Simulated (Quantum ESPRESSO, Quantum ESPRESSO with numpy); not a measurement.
Computed results, one entry a study.

```xyz
3
Lattice="3.916 0.000 0.000 -1.958 3.391 0.000 0.000 0.000 6.113" Properties=species:S:1:pos:R:3 pbc="T T T" subject="GeBr2 (invented, CdI2 type): polar coupling, polarons and model mobilities" method="DFT LDA, scalar-relativistic, plane waves, PseudoDojo norm-conserving pseudopotentials" program="Quantum ESPRESSO 7.5 and Quantum ESPRESSO with numpy post-processing" settings_of_one_run="cutoff 78 Ry, 9×9×4 k-mesh, fixed occupations, acoustic sum rule “simple”, q direction (0, 0, 1)" notes="The structure was built from a prototype and need not be the compound’s stable phase. The continuum model cannot tell whether a carrier traps itself on a few atoms, as holes do in many halides and oxides. Two models stand side by side: the polaron model dresses the carrier and counts polar modes alone, while the relaxation-time model keeps the bare mass and adds acoustic and impurity scattering, so their mobilities need not agree. Hellwarth’s formula also reads low where kT is well under the phonon energy, by about 3kT/2ħω. These are closed-form models on parabolic, isotropic bands, good for trends. They leave out intervalley, optical deformation and piezoelectric scattering, so where polar coupling is weak the mobilities can be several times too high, for holes up to ten times. Semilocal functionals usually give gaps that are too small, and light masses that are too light along with them. Spin–orbit coupling is left out, which can shift and split bands of the heavier elements. The structure was built on a prototype and is not known to exist; its stability against other structures was not tested." electron_polaron="α = 1.7, binding 44.7 meV, Hellwarth mobility (polar modes) 52.1 cm²/Vs at 300 K" hole_polaron="α = 3.91, binding 106 meV, Hellwarth mobility (polar modes) 3.78 cm²/Vs at 300 K" electron_mobility_model_300_k_1e17_cm_minus3="76.2 cm²/Vs" electron_hydrogenic_level="4.26 meV, effective-mass donor or acceptor, conductivity mass and static constant" electron_bohr_radius="53.5 Å" hole_hydrogenic_level="15.9 meV, effective-mass donor or acceptor, conductivity mass and static constant" hole_bohr_radius="14.4 Å" wannier_exciton_binding="77.7, 3.36 meV, with eps_inf and with eps_static"
Ge    0.000    0.000    0.000
Br    0.000    2.261    1.598
Br    1.958    1.130    4.515
```

Wall times in the study that this comes from, which may hold more runs than are used here (LDA, GeBr2, 3 atoms, cutoff 78 Ry), on shared hosts:

| program | run | k-mesh | dense mesh | hardware | runs | wall time |
| --- | --- | --- | --- | --- | --- | --- |
| Quantum ESPRESSO's pw.x | SCF | 6×6×4 | – | 4 MPI ranks of Arm Neoverse V2 | 1 | 9.1 s |
| Quantum ESPRESSO's pw.x | cell relaxation | 9×9×4 | – | 4 MPI ranks of Arm Neoverse V2 | 1 | 5.5 min |
| Quantum ESPRESSO's pw.x | SCF | 9×9×4 | – | 4 MPI ranks of Arm Neoverse V2 | 1 | 24 s |
| Quantum ESPRESSO's pw.x | states at fixed density | 18×18×8 | 18×18×8 | 4 MPI ranks of Arm Neoverse V2 | 1 | 86 s |
| Quantum ESPRESSO's pw.x | bands at fixed density | – | – | 4 MPI ranks of Arm Neoverse V2 | 10 | 2.7 to 80 s each |
| Quantum ESPRESSO's pw.x | relaxation of atoms | 6×6×4 | – | 4 MPI ranks of Arm Neoverse V2 | 6 | 51 s to 2 min each |
| Quantum ESPRESSO's ph.x | phonons by linear response | 9×9×4 | – | 4 MPI ranks of Arm Neoverse V2 | 1 | 11 min |
| Quantum ESPRESSO's dynmat.x | zone-centre modes, IR and Raman | 9×9×4 | – | 1 thread of Arm Neoverse V2 | 3 | 0.47 s each |

Each time is that of one step. Some steps read the files of earlier runs, which need not all be listed here.

[Launcher and loader lines and one remark on files are left out of these logs.]

[Logs are printed without paths, hosts, clocks, repeated set-up lines and the standing remarks that a program may print on its own settings, such as how far it seeks lower states.]

[Hosts, paths, dates, database ids (printed as entryN), source tags and the programs' standing remarks are cut or masked in the printed files.]
